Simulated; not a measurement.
# k-point convergence of GW for HfSeS (1T monolayer (Janus))

How dense a mesh does GW need for HfSeS (1T monolayer (Janus)), and how does the time grow?

Main program and level: unnamed code; G0W0 on PBE, plane waves, PAW; PAW set soft_1.

### Step 1. The starting structure

The cell holds 3 atoms: 1 Hf, 1 S and 1 Se. Cell: a = 3.718 Å, b = 3.718 Å, c = 29.200 Å, α = 90.0°, β = 90.0°, γ = 120.0°. Vacuum lies along c.

The structure was relaxed with PBE. The runs that relaxed it are not among those shown. Spin-orbit coupling is left out unless a step names it. The Coulomb interaction is cut off across the vacuum.

### Step 2. The 3×3×1 mesh

G0W0 replaces the xc potential by the self-energy, built once from these orbitals. Only a window of levels is corrected, while the sums run over the empty bands that the input names. This step takes PAW set soft_1 files.

The input, input.yaml:

```yaml
crystal:
  lattice:
    - [3.7179336026, 0.0, 0.0]
    - [-1.8589668013, 3.2198249494, 0.0]
    - [0.0, 0.0, 29.2]
  atoms:
    - { symbol: Hf, position: [0.0, 0.0, 0.5040334804] }
    - { symbol: S, position: [0.3333333333, 0.6666666667, 0.5515380749] }
    - { symbol: Se, position: [0.6666666667, 0.3333333333, 0.4484619251] }
  periodic: [true, true, false]
kpoints:
  mp_grid: { grid: [3, 3, 1] }
hamiltonian:
  xc: pbe
  pseudopotentials: { kind: paw, paw: { folder: soft_1 } }
scf:
  occupations: { method: fixed }
gw:
  n_empty_bands: 314
  ecut_chi: 54.0
  qp_bands: [v2, c2]
  qp_kpoints: band_edges
  screening: { model: contour_deformation }
```

Run with:

```bash
> dft run input.yaml --threads 4 --pin off --max-ram 17510MiB --backend cpu --events-out ev --progress --plain --runs-dir out
```

Numbers of over 12 decimals in the logs are rounded to 6 here.

What it wrote:

```text
Engine: dft, aarch64-unknown-linux-gnu
Pseudopotentials: kind: paw
Pseudopotential: Hf, paw, valence charge 26, recommended cutoff 420 eV (normal), soft_1/Hf.paw
Pseudopotential: S, paw, valence charge 6, recommended cutoff 420 eV (normal), soft_1/S.paw
Pseudopotential: Se, paw, valence charge 16, recommended cutoff 420 eV (normal), soft_1/Se.paw
Functional definition: PBE
  parameter kappa = 0.804
  parameter beta = 0.066725
  exchange = pbe_x(kappa = kappa, mu = beta*pi^2/3)
  correlation = pbe_c(beta = beta)
Crystal: 3 atoms, lattice volume = 349.556 Å³
Basis set: ecut = 420 eV, 6865 PW (Γ)
Bands: 29, of which v1, the nominal top of the filled ones, is band 24 counted from 1 (23 counted from 0)
Symmetry: 6 space group operations
Space group: P3m1 (ITA 156), of the structure as read, at distance tolerance 7.0e-5 Å
k-points: 3 of 9 (time reversal used)
Non-local potential: Hf, projectors of the file, l = 0: 3, l = 1: 2, l = 2: 2, l = 3: 3
Non-local potential: S, projectors of the file, l = 0: 2, l = 1: 2, l = 2: 1
Non-local potential: Se, projectors of the file, l = 0: 2, l = 1: 2, l = 2: 3, l = 3: 1
PAW form: soft (Blöchl's): semilocal exchange-correlation on the pseudo side does not see the compensation charge
PAW one-centre angular grid: Hf, 590 points (default); XC on 64 Gauss nodes
PAW one-centre angular grid: S, 110 points (default); XC on 64 Gauss nodes
PAW one-centre angular grid: Se, 590 points (default); XC on 64 Gauss nodes
Initial density: superposition of atomic densities (neutral atoms: chi_scale 0, normalization atom)
Initial wavefunctions: pseudopotential atomic-orbital guess
Functional: x = pbe(κ = 0.804, μ = 0.219515), c = pbe(β = 0.066725)
SCF iter   1: F=—  HF=-22098.311923 eV  |F-HF|=—  |Δ(HF+E_count)|=         —  Δρ=2.24e-2  dr2=2.95e0  ethr=3.10e-3  ⟨swp⟩=6.3  Hψ=396  notcnv=0  defer=8
preconditioner: auto → Resta (q_TF=auto, 1.960 Å⁻¹)  ε∞=1.8  [insulator: Δε(μ)=1.860 eV  Ē_g=11.834 eV  n_scr=24 (ndim 8)  ℏωp=10.9 eV  f_vac=0.770  ε∞_Penn≈1.8  vacuum switching on, ρ_ref=1.0e-2 e/Å³]
SCF iter   2: F=—  HF=-22097.556038 eV  |F-HF|=—  |Δ(HF+E_count)|=   7.56e-1  Δρ=9.39e-3  dr2=4.97e-1  ethr=3.10e-3  ⟨swp⟩=4.7  Hψ=207  notcnv=0  defer=7
SCF iter   3: F=—  HF=-22097.487417 eV  |F-HF|=—  |Δ(HF+E_count)|=   6.86e-2  Δρ=5.30e-3  dr2=1.62e-1  ethr=1.04e-3  ⟨swp⟩=3.7  Hψ=163  notcnv=0  defer=9
SCF iter   4: F=—  HF=-22097.478330 eV  |F-HF|=—  |Δ(HF+E_count)|=   9.09e-3  Δρ=2.66e-3  dr2=8.65e-2  ethr=3.37e-4  ⟨swp⟩=3.7  Hψ=181  notcnv=0  defer=9
SCF iter   5: F=—  HF=-22097.472608 eV  |F-HF|=—  |Δ(HF+E_count)|=   5.72e-3  Δρ=1.45e-3  dr2=1.27e-2  ethr=1.80e-4  ⟨swp⟩=3.3  Hψ=113  notcnv=0  defer=9
SCF iter   6: F=—  HF=-22097.472781 eV  |F-HF|=—  |Δ(HF+E_count)|=   1.74e-4  Δρ=6.04e-4  dr2=1.88e-3  ethr=2.65e-5  ⟨swp⟩=3.0  Hψ=142  notcnv=0  defer=9
SCF iter   7: F=—  HF=-22097.472936 eV  |F-HF|=—  |Δ(HF+E_count)|=   1.55e-4  Δρ=1.42e-4  dr2=8.51e-5  ethr=3.91e-6  ⟨swp⟩=2.7  Hψ=126  notcnv=0  defer=9
SCF iter   8: F=—  HF=-22097.472958 eV  |F-HF|=—  |Δ(HF+E_count)|=   2.20e-5  Δρ=3.58e-5  dr2=2.29e-6  ethr=1.77e-7  ⟨swp⟩=3.7  Hψ=199  notcnv=0  defer=9
SCF iter   9: F=—  HF=-22097.472959 eV  |F-HF|=—  |Δ(HF+E_count)|=   9.63e-7  Δρ=1.53e-5  dr2=6.63e-7  ethr=4.76e-9  ⟨swp⟩=3.0  Hψ=183  notcnv=0  defer=9
SCF iter  10: F=—  HF=-22097.472959 eV  |F-HF|=—  |Δ(HF+E_count)|=   4.38e-7  Δρ=3.50e-6  dr2=3.61e-8  ethr=2.08e-10  ⟨swp⟩=17.3  Hψ=570  notcnv=0
SCF iter  11: F=-22097.472959 eV  HF=-22097.472959 eV  |F-HF|=3.90e-9  |Δ(HF+E_count)|=   1.20e-9  Δρ=1.30e-6  dr2=5.06e-9  ethr=7.51e-11  ⟨swp⟩=4.0  Hψ=237  notcnv=0
SCF 1 converged in 11 iterations: F = -22097.472959 eV  dr2 = 5.06e-9
[...]
NSCF: frozen V_eff on 3 k-points
WARN: eigensolver did not converge (k=2): 2 band(s) unlocked after 6 eigensolves, warm-restarted (20 sweeps on the last) at ethr=5.75e-12 eV (storage-precision floor; scheduled 1.00e-12 eV) (lowest unlocked band 341, counted from 0; max residual 1.16e-3 eV among the unlocked bands, 1.16e-3 eV over every band; other slots of this pass that fall short are told together in one closing line; warning suppressed until the next SCF loop or pass starts)
G₀W₀ screening: q 1/3
[... further progress lines ...]
NSCF: frozen V_eff on 1 k-points
SCF converged after 11 iterations
Free energy (F): -22097.472959 eV
Harris-Foulkes:  -22097.472959 eV  (|F-HF|=3.90e-9)
Internal energy: -22097.472959 eV  (E = F + TS)
E sigma→0 (E₀):  -22097.472959 eV
Fermi energy:    -5.746832 eV
--- Per-component energies (eV) ---
  E_band       = -1307.163401
  E_kinetic    = 620.760518
  E_local      = -115069.029596  (includes V_loc(G=0)·N_el)
  E_nonlocal   = -259.483114
  E_hartree    = 57041.693877
  E_xc         = -439.853452
  E_vxc        = -426.888796  (∫ρ·V_xc dr)
  E_paw        = -10435.670864  (= ΣΔE_a)
  E_vpaw       = -255.914906  (= ΣTr[D̂ρ^β])
  E_aug_tail   = -0.000294  (compensation charges beyond the density's cutoff)
  E_ewald      = 46444.109967
  E_smearing   = -0.000000  (= −TS)
  E_closure    = -0.000000  (closes the sum)
  Σ components = -22097.472959   (vs F -22097.472959, Δ=0.00e0)
--- Band table (eV) ---
  k-point 0: bands = [... 20 lower, -8.6385, -6.9111, -5.7468, -5.7468, -4.2120, -4.2120, -3.5917, -1.2346, ... 1 higher]
  k-point 1: bands = [... 20 lower, -8.5183, -8.4430, -6.9171, -6.8293, -4.8096, -2.6626, -2.4742, -0.7482, ... 1 higher]
  k-point 2: bands = [... 20 lower, -9.2272, -7.9842, -7.8550, -7.7583, -3.5376, -2.8980, -2.6155, -0.6590, ... 1 higher]
--- G₀W₀: contour deformation, 7 samples at zero and on the imaginary axis and 1 off it, 9 q-points, 314 empty bands' worth ---
  eigenvalues of the whole cell's RPA ε∞ on this k-mesh (on a slab, of 1 + 4πα/V) = 1.1619, 6.3508, 6.3508; static W/v taken at q = 0 is 0.383212
  band pass: the eigensolver left bands unlocked in 1 slot; of largest residual, k=2: 1 band unlocked, the lowest band 342 (counted from 1), max residual 1.66e-4 eV over all its bands; `*` marks the rows of those k-points, and any row can be off: every row's sums read bands of every k-point
  gw.qp_kpoints: band_edges: 3 of 3 stored k-points solved, in 1 pass; an edge of the gap read off the rows below is read off those points alone
    ik  band        ε_KS         Σx   Σc(E_QP)       V_xc       Z   E_QP_lin       E_QP  E_QP is
     0    23     -5.7468   -18.4135     2.2065   -16.0599  0.6993    -5.8949    -5.8940  root
     0    24     -5.7468   -18.4135     2.2065   -16.0599  0.6993    -5.8949    -5.8940  root
     0    25     -4.2120   -10.4464    -4.8083   -15.8382  0.6952    -3.6086    -3.6285  root
     0    26     -4.2120   -10.4464    -4.8083   -15.8382  0.6952    -3.6086    -3.6285  root
     1    23     -6.9171   -17.4889     2.4123   -14.8515  0.6876    -7.1447    -7.1422  root
     1    24     -6.8293   -17.9148     2.3709   -15.2970  0.6873    -7.0789    -7.0761  root
     1    25     -4.8096    -9.7993    -4.2383   -14.4986  0.7022    -4.3381    -4.3486  root
     1    26     -2.6626   -11.2998    -5.2810   -17.2080  0.6940    -2.0085    -2.0355  root
     2    23     -7.8550   -17.5673     2.9135   -14.3014  0.6798    -8.2143    -8.2073  root *
     2    24     -7.7583   -17.7188     2.6377   -14.8382  0.6732    -8.0037    -8.0013  root *
     2    25     -3.5376   -10.1349    -5.0371   -15.7281  0.6913    -2.9648    -2.9814  root *
     2    26     -2.8980   -11.0702    -4.8689   -16.5124  0.6843    -2.3126    -2.3248  root *
```

Elapsed: 36 s, on 4 threads of Arm Neoverse V2, shared host; peak memory 2.2 GiB; 2.2 min of CPU time.

Numbers from this step:

```yaml
bands_summed: 338
plane_waves_in_the_screening_matrix: 299
q_points_in_the_mesh: 9
g0w0_gap_on_the_mesh: 1.545 eV
k_of_the_valence_top: 0, 0, 0
k_of_the_conduction_bottom: 0, 0.3333, 0
starting_gap_on_the_mesh: 0.9372 eV
z_at_the_valence_top: 0.6993
z_at_the_conduction_bottom: 0.7022
least_direct_g0w0_gap_on_the_computed_points: 2.265 eV
```

The gap on the mesh goes from 0.94 eV to 1.55 eV, a correction of +0.61 eV. Between the two edge states, bare exchange in place of the xc potential would open the gap by 7.05 eV, and correlation takes back 6.44 eV.

### Step 3. The 6×6×1 mesh

Only the mesh changes. It samples the long-range screening, which converges on its own terms.

Edit input.yaml of step 2 so:

```diff
@@ -11,3 +11,3 @@
 kpoints:
-  mp_grid: { grid: [3, 3, 1] }
+  mp_grid: { grid: [6, 6, 1] }
 hamiltonian:
```

What it wrote:

```text
[...]
Crystal: 3 atoms, lattice volume = 349.556 Å³
Basis set: ecut = 420 eV, 6865 PW (Γ)
Bands: 29, of which v1, the nominal top of the filled ones, is band 24 counted from 1 (23 counted from 0)
[... 1 set-up line as in the run before ...]
[...]
k-points: 7 of 36 (time reversal used)
[...]
SCF iter   1: F=—  HF=-22098.471166 eV  |F-HF|=—  |Δ(HF+E_count)|=         —  Δρ=2.16e-2  dr2=2.71e0  ethr=3.10e-3  ⟨swp⟩=6.7  Hψ=928  notcnv=0  defer=19
[...]
SCF iter  10: F=-22097.707628 eV  HF=-22097.707628 eV  |F-HF|=6.09e-9  |Δ(HF+E_count)|=   4.03e-8  Δρ=4.03e-6  dr2=3.31e-8  ethr=2.08e-10  ⟨swp⟩=19.3  Hψ=1185  notcnv=0
SCF 1 converged in 10 iterations: F = -22097.707628 eV  dr2 = 3.31e-8
[...]
NSCF: frozen V_eff on 7 k-points
[...]
G₀W₀ screening: q 1/7
[... further progress lines ...]
SCF converged after 10 iterations
Free energy (F): -22097.707628 eV
[...]
1    23     -6.5631   -17.3715     2.1189   -14.8189  0.7095    -7.0056    -6.9968  root
     1    24     -6.4226   -17.4685     1.5822   -15.5490  0.7163    -6.7648    -6.7599  root
     1    25     -4.3250   -10.4065    -4.1312   -15.2249  0.7180    -3.6137    -3.6377  root
     1    26     -3.4335   -11.2579    -4.4550   -16.4395  0.6992    -2.6795    -2.7070  root
[...]
4    23     -7.3659   -17.2686     1.9709   -14.9170  0.6937    -7.7527    -7.7466  root
     4    24     -6.6630   -17.7485     2.2062   -15.1223  0.7064    -7.0912    -7.0830  root
     4    25     -3.9490   -10.3241    -4.3593   -15.3674  0.7086    -3.2396    -3.2650  root
     4    26     -3.5255   -10.6843    -4.1270   -15.4846  0.7055    -2.8275    -2.8523  root
     6    23     -7.9051   -17.6013     2.7654   -14.3259  0.6838    -8.4297    -8.4151  root *
     6    24     -7.8104   -17.7691     2.5040   -14.8416  0.6774    -8.2458    -8.2339  root *
     6    25     -3.5050   -10.1811    -4.7985   -15.6958  0.7063    -2.7597    -2.7888  root *
     6    26     -2.8984   -11.0285    -4.7296   -16.4964  0.6912    -2.1267    -2.1601  root *
[key lines of the parts left out:]
Fermi energy:    -5.813362 eV
```

Elapsed: 2.3 min, on 4 threads; peak memory 3.1 GiB; 8.7 min of CPU time.

This step gave:

| Quantity | Value |
| --- | --- |
| bands summed | 338 |
| plane waves in the screening matrix | 299 |
| q-points in the mesh | 36 |
| G0W0 gap on the mesh | 1.794 eV |
| k of the valence top | 0, 0, 0 |
| k of the conduction bottom | 0, -0.5, 0 |
| starting gap on the mesh | 0.8536 eV |
| Z at the valence top | 0.7231 |
| Z at the conduction bottom | 0.7232 |
| least direct G0W0 gap on the computed points | 2.666 eV |

Against the run with 3×3×1 mesh, 314 empty bands, screening to 54 eV, PAW set soft_1 files, the gap moves by +0.25 eV, while the start moved by −0.08 eV. A band edge is found at another k point on this mesh.

### Step 4. The 9×9×1 mesh

Edit input.yaml of step 3 so:

```diff
@@ -11,3 +11,3 @@
 kpoints:
-  mp_grid: { grid: [6, 6, 1] }
+  mp_grid: { grid: [9, 9, 1] }
 hamiltonian:
```

What it wrote:

```text
[...]
Crystal: 3 atoms, lattice volume = 349.556 Å³
Basis set: ecut = 420 eV, 6865 PW (Γ)
Bands: 29, of which v1, the nominal top of the filled ones, is band 24 counted from 1 (23 counted from 0)
[... 1 set-up line as in the run before ...]
[...]
k-points: 12 of 81 (time reversal used)
[...]
9    26     -3.2780   -10.6052    -4.2591   -15.5819  0.7021    -2.5320    -2.5604  root
    11    23     -7.9093   -17.6033     2.7285   -14.3288  0.6887    -8.4700    -8.4553  root *
    11    24     -7.8153   -17.7751     2.4722   -14.8417  0.6832    -8.2908    -8.2766  root *
    11    25     -3.4984   -10.1847    -4.7520   -15.6915  0.7127    -2.7125    -2.7436  root *
    11    26     -2.8954   -11.0230    -4.6971   -16.4934  0.6929    -2.0884    -2.1221  root *
[key lines of the parts left out:]
SCF converged after 11 iterations
Free energy (F): -22097.721908 eV
Fermi energy:    -5.819630 eV
```

It took 8.4 min on 4 threads; peak memory 2.9 GiB.

This step gave:

| Quantity | Value |
| --- | --- |
| bands summed | 338 |
| plane waves in the screening matrix | 299 |
| G0W0 gap on the mesh | 1.896 eV |
| k of the valence top | 0, 0, 0 |
| k of the conduction bottom | 0, 0.4444, 0 |
| starting gap on the mesh | 0.8810 eV |
| least direct G0W0 gap on the computed points | 2.745 eV |

Against the run with 6×6×1 mesh, 314 empty bands, screening to 54 eV, PAW set soft_1 files, the gap moves by +0.10 eV, while the start moved by +0.03 eV. A band edge is found at another k point on this mesh.

### Step 5. The meshes together

Times are wall times on 4 threads of Arm Neoverse V2, shared host, good to a factor of about two.

| mesh | points | irreducible | start (eV) | G0W0 (eV) | shift (eV) | mean of 1 + 4πα/V (set by the cell height) | time |
| --- | --- | --- | --- | --- | --- | --- | --- |
| 3×3×1 | 9 | 3 | 0.937 | 1.545 | +0.608 | 4.62 | 36 s |
| 6×6×1 | 36 | 7 | 0.854 | 1.794 | +0.941 | 2.98 | 2.3 min |
| 9×9×1 | 81 | 12 | 0.881 | 1.896 | +1.015 | 2.64 | 8.4 min |

### Step 6. Summary of results

```
3×3×1    : 1.545 eV (shift +0.608)
6×6×1    : 1.794 eV (shift +0.941)
9×9×1    : 1.896 eV (shift +1.015)
settings : PBE start, 314 empty bands, 54 eV
```

What this shows: The shift is +0.61 eV on 3×3×1 and +1.02 eV on 9×9×1. On 9×9×1 the edges lie at Γ and (0.000, 0.444, 0.000), on 6×6×1 at Γ and (0.000, 0.500, 0.000), so these two shifts belong to different pairs of states. The mean of 1 + 4πα/V (set by the cell height) ranges from 2.64 to 4.62 and ends at 2.64; the coarsest mesh overstates it. The starting gap changes too, by 0.08 eV, since the meshes hold different points and converge the density differently. From 9 to 81 points the time grows 14-fold. Bands and cutoff are modest here, so the values stand off the basis limit. The mesh in the plane is coarse for a sheet; gap and any exciton binding can still move on denser ones. The many-body steps are scalar-relativistic: spin-orbit coupling is not in them.

[Paths, hosts, dates, memory and timing lines, banners, echoed tables and standing remarks are left out of the program output.]

[Logs are printed without paths, hosts, clocks, repeated set-up lines and the standing remarks that a program may print on its own settings, such as how far it seeks lower states.]

[Runs of the session that timed out or met a known fault of the program may be left out.]

[Cells called generated may have been cut or substituted from an entry of the Crystallography Open Database or the Materials Project.]

[Hosts, paths, dates, database ids (printed as entryN), source tags and the programs' standing remarks are cut or masked in the printed files.]
